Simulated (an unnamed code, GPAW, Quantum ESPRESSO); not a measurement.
# Effective band structure of SrMgAl4Si4 (Mg on 50 % of the Sr sites, one arrangement), part 3 of 3

Wanted: the spectral function A(k,E) of SrMgAl4Si4 (Mg on 50 % of the Sr sites, one arrangement) along the parent's path.

unnamed code, Quantum ESPRESSO 7.5 and GPAW 26.7.0; DFT, PBEsol, plane-wave PAW, default files, scalar-relativistic (the session's first sound run).

So far. Step 3 (Unfolding onto the small cell): The largest force component on a free atom is 0.008 eV/Å, so the atoms are at rest for these settings too. At the Fermi level the DOS is 3.10 states/eV a cell, and on the broadened curves Si 3p holds 52 % of the total there. Step 4 (The same cell in Quantum ESPRESSO): The run ends at a pressure of 0.25 GPa, with forces up to 0.016 eV/Å.

The structure was built from a prototype and need not be the compound's stable phase.

### Step 8. Other settings: kpoints.mp_grid.grid = [8, 8, 5]

This step: DFT, PBEsol, plane-wave PAW, default files, scalar-relativistic; changed: kpoints.mp_grid.grid = [8, 8, 5] (unnamed code).

Some settings are changed to see whether the read-outs move.

Input file input.yaml:

```yaml
crystal:
  lattice:
    - [-4.1235047686, 0.0, 6.9643702288]
    - [-4.1235047686, 0.0, -6.9643702288]
    - [4.1235047686, -7.1421197645, 0.0]
  atoms:
    - { symbol: Mg, position: [0.5, 0.5, 0.5] }
    - { symbol: Sr, position: [0.5, 0.5, 0.0] }
    - { symbol: Sr, position: [0.0, 0.0, 0.5] }
    - { symbol: Mg, position: [0.0, 0.0, 0.0] }
    - { symbol: Si, position: [0.459798406, 0.1984864367, 0.1709157389] }
    - { symbol: Si, position: [0.4672708927, 0.2109711742, 0.6607315973] }
    - { symbol: Si, position: [0.9672708927, 0.7109711742, 0.1607315973] }
    - { symbol: Si, position: [0.959798406, 0.6984864367, 0.6709157389] }
    - { symbol: Si, position: [0.5327291073, 0.7890288258, 0.3392684027] }
    - { symbol: Si, position: [0.540201594, 0.8015135633, 0.8290842611] }
    - { symbol: Si, position: [0.040201594, 0.3015135633, 0.3290842611] }
    - { symbol: Si, position: [0.0327291073, 0.2890288258, 0.8392684027] }
    - { symbol: Al, position: [0.6494827207, 0.014908513, 0.1676962466] }
    - { symbol: Al, position: [0.6461003622, 0.0220255346, 0.6659366711] }
    - { symbol: Al, position: [0.1461003622, 0.5220255346, 0.1659366711] }
    - { symbol: Al, position: [0.1494827207, 0.514908513, 0.6676962466] }
    - { symbol: Al, position: [0.3538996378, 0.9779744654, 0.3340633289] }
    - { symbol: Al, position: [0.3505172793, 0.985091487, 0.8323037534] }
    - { symbol: Al, position: [0.8505172793, 0.485091487, 0.3323037534] }
    - { symbol: Al, position: [0.8538996378, 0.4779744654, 0.8340633289] }
kpoints:
  mp_grid: { grid: [8, 8, 5] }
scf:
  occupations: { method: fermi_dirac, width: 0.05 }
  n_extra_bands: 22
hamiltonian:
  xc: pbesol
  pseudopotentials: { kind: paw }
output:
  forces: true
  stress: true
  eigenstates:
    kpoints:
      - [0.0, 0.0, 0.0]
      - [-0.125, -0.125, 0.0]
      - [-0.25, -0.25, 0.0]
      - [-0.375, -0.375, 0.0]
      - [-0.5, -0.5, 0.0]
      - [-0.4166665, -0.4166665, -0.333333]
      # [... 8 more points ...]
      - [0.0833335, 0.0833335, -0.333333]
      - [0.166667, 0.166667, 0.333334]
    e_range: [-9.0, 4.0]
    unfold: { supercell_matrix: [[-1, 0, 1], [-1, 0, -1], [0, -2, 0]] }
```

Launch:

```console
dft run input.yaml --threads 8 --pin off --max-ram 22528MiB --backend cpu --events-out ev --progress --plain --runs-dir out
```

Run time: 48 s. Hardware: 8 threads of Arm Neoverse V2, shared host; peak memory 3.7 GiB; 6.3 min of CPU time.

Numbers from this step:

- free energy: -19979.4909 eV
- energy at zero smearing: -19979.4784 eV
- smearing term TS: 0.02502 eV
- Fermi energy: 6.862 eV
- pressure: 0.3606 GPa

A(k,E), total over k along the path and E. Zero: Fermi level.

Values in eV⁻¹, 12 rows by 16 columns, each cell a mean:
```
2.95 3.10 1.82 1.29 1.14 1.07 2.22 2.24 2.92 2.31 1.35 1.96 1.01 0.54 0.88 0.59
2.30 1.50 1.28 1.13 1.01 0.33 1.13 2.29 2.34 2.47 2.57 1.48 1.16 0.71 1.31 1.34
1.60 1.07 0.48 0.50 0.83 0.53 0.40 0.57 1.26 1.20 0.97 1.17 1.40 1.93 1.73 1.33
2.34 1.61 1.15 0.83 0.25 0.15 0.14 0.78 2.10 2.14 1.80 0.73 0.56 0.96 0.43 0.12
1.71 1.30 1.13 1.17 0.48 0.20 0.62 1.34 1.54 2.22 1.98 1.60 1.16 1.61 1.23 1.00
0.39 1.21 1.57 1.41 1.56 1.79 1.45 0.97 0.55 0.37 0.49 1.46 2.05 1.66 1.54 1.06
0.13 0.46 0.45 1.05 1.12 0.86 0.97 1.07 0.40 0.10 1.10 1.32 0.83 0.53 0.75 0.81
0.05 0.37 1.16 0.87 1.05 0.79 1.58 0.68 0.07 0.32 0.37 0.59 0.98 0.33 0.39 0.93
0.56 0.78 0.84 0.71 1.11 1.99 0.94 0.77 0.64 0.50 0.11 0.06 0.47 1.01 1.13 1.66
0.38 0.13 0.14 0.58 0.42 0.12 0.12 0.09 0.30 0.16 0.03 0.03 0.11 0.58 0.68 0.24
0.07 0.11 0.40 0.45 0.42 0.29 0.68 0.21 0.08 0.05 0.02 0.04 0.11 0.44 0.61 0.32
0.83 0.80 0.55 0.96 1.33 1.47 0.44 0.71 0.83 0.61 0.09 0.30 0.78 0.89 1.14 1.52
```
Columns: k along the path (Å⁻¹) from 0 to 4.24 (not evenly spaced); rows upwards: E (eV) from -8.7 to 3.59.

Peaks of A(k,E) at the labelled points: for each region the eleven nearest the zero at most, each over 6 % of that point's highest, and the highest may be left out; weight and spread sum the levels within three half widths or 0.3 eV, so near peaks share levels. Peaks of the spectral function, the first 40 of 64 rows:

```csv
point,weight on,E (eV),A (1/eV),weight near the peak,rms spread of levels (eV)
Γ,total,-5.1,1.236,0.369,0
Γ,total,-1.26,6.284,2.031,0.031
Γ,total,-0.12,3.114,0.837,0
Γ,total,0.3,6.186,1.995,0.052
Γ,total,0.9,2.846,1.123,0.145
Γ,total,1.16,1.669,1.422,0.185
Γ,total,1.3,2.028,0.695,0.081
Γ,total,2.16,3.524,1.563,0.118
Γ,total,2.64,6.338,3.571,0.135
Γ,total,3.28,3.329,0.89,0
M,total,-8.66,3.22,0.999,0.001
M,total,-7.78,3.175,0.997,0.019
M,total,-5.8,3.261,1.012,0.006
M,total,-4.6,3.112,0.96,0
M,total,-3.12,3.09,0.917,0
M,total,-2.46,4.868,1.938,0.091
M,total,-1,3.368,1.093,0.052
M,total,-0.34,3.067,0.928,0
M,total,1.18,1.383,0.519,0.072
M,total,2.42,3.546,1.539,0.071
M,total,3.46,2.831,1.004,0.079
K,total,-4.64,3.442,0.997,0.03
K,total,-3.74,0.495,0.112,0
K,total,-2.92,1.423,0.342,0
K,total,-2.5,4.562,1.87,0.102
K,total,-2.28,3.273,2.385,0.148
K,total,-1.82,0.805,0.149,0
K,total,-1.38,0.51,0.121,0
K,total,0.66,2.103,0.652,0
K,total,1.66,0.575,0.164,0
K,total,2.76,0.561,0.187,0.065
K,total,3.38,1.774,0.619,0.091
A,total,-3.54,2.531,0.765,0
A,total,-2.96,2.533,0.869,0.046
A,total,-2.12,1.119,0.309,0
A,total,-1.02,6.422,2.054,0.024
A,total,-0.2,6.075,1.951,0.022
A,total,0.72,3.212,0.969,0
A,total,2.12,5.512,2.62,0.134
A,total,2.38,2.902,1.88,0.159
```

Levels are drawn here with a half width of 0.1 eV, so heights of A(k,E) don't compare between steps with other widths.

The free energy moves by 0.1 meV an atom against the base run.

### Step 9. One cell, several programs

Same cell, functional and SCF mesh; potentials, basis and cutoffs are each program's own. Levels count from each run's own zero.

```csv
quantity,unnamed code,QE,GPAW
level at Γ (eV),-0.11,-0.11,-0.11
level at Γ (eV),0.29,0.29,0.28
level at Γ (eV),0.31,0.32,0.31
level at Γ (eV),0.92,0.90,0.91
level at M (eV),-2.41,-2.42,-2.41
level at M (eV),-0.99,-1.00,-0.99
level at M (eV),-0.34,-0.34,-0.34
level at M (eV),2.40,2.40,2.40
level at K (eV),-2.50,-2.51,-2.50
level at K (eV),-2.28,-2.29,-2.29
level at K (eV),-2.14,-2.15,-2.15
level at K (eV),0.66,0.67,0.66
```

### Step 10. Outcome

```
least gap of the main run, on its meshes and path                                                       : under 0.05 eV or none
weight of the stored levels near the edges (6 eV each way at most) held by levels of under half a state : 18 %, in 10.0 levels a point
strongest listed peak within 13 eV of the zero, at 1486.7 eV                                            : 7.8 eV binding, mostly Si 3s
strongest listed peak within 13 eV of the zero, at 21.2 eV                                              : 1.1 eV binding, mostly Si 3p
```

What this shows: In SrMgAl4Si4 (Mg on 50 % of the Sr sites, one arrangement), 52 % of the unfolded weight of the stored levels near the edges (6 eV each way at most) lies in levels of weight 0.8 or more, which follow one band of the small cell, and 18 % in levels under 0.5; close or degenerate levels can share a band's weight without a visible splitting, and the cell has no clear gap on its mesh. At 21.2 eV the valence spectrum has its highest listed peaks within 10.8 eV at 1.1 eV (Si 3p), 4.3 eV (mixed, Si 3p leading) and 7.8 eV (Si 3s). At 1486.7 eV the valence spectrum has its highest listed peaks within 13 eV at 2.4 eV (mixed, Si 3p leading), 4.5 eV (mixed, Si 3s leading) and 7.8 eV (Si 3s), and the deeper Sr 4p line at 16.9 eV is higher still (without the spin–orbit splitting that a measurement shows). The shell named is the one with most of the intensity, cross sections included, not always the one with most states there. Over the 12 levels in this table, those of QE differ from the unnamed code's by 0.007 eV on average and 0.016 eV at most, matching each to the nearest level within 0.3 eV. Over the 12 levels in this table, those of GPAW differ from the unnamed code's by 0.004 eV on average and 0.010 eV at most, matching each to the nearest level within 0.3 eV. Point labels of the unfolded spectra are those of the small cell's ideal zone; band tables of other cells use their own zones, and a strained cell shifts the points a little. In an ordered cell, fractional weights come from the new period, which folds the small cell's bands onto each other and mixes them.

[Logs are printed without paths, hosts, clocks, repeated set-up lines and the standing remarks that a program may print on its own settings, such as how far it seeks lower states.]

[Hosts, paths, dates, database ids (printed as entryN), source tags and the programs' standing remarks are cut or masked in the printed files.]

[Maps of the electrostatic potential energy from the unnamed code leave out the sawtooth potential of an applied field or a dipole correction, so their vacuum need not be flat; work functions include it.]
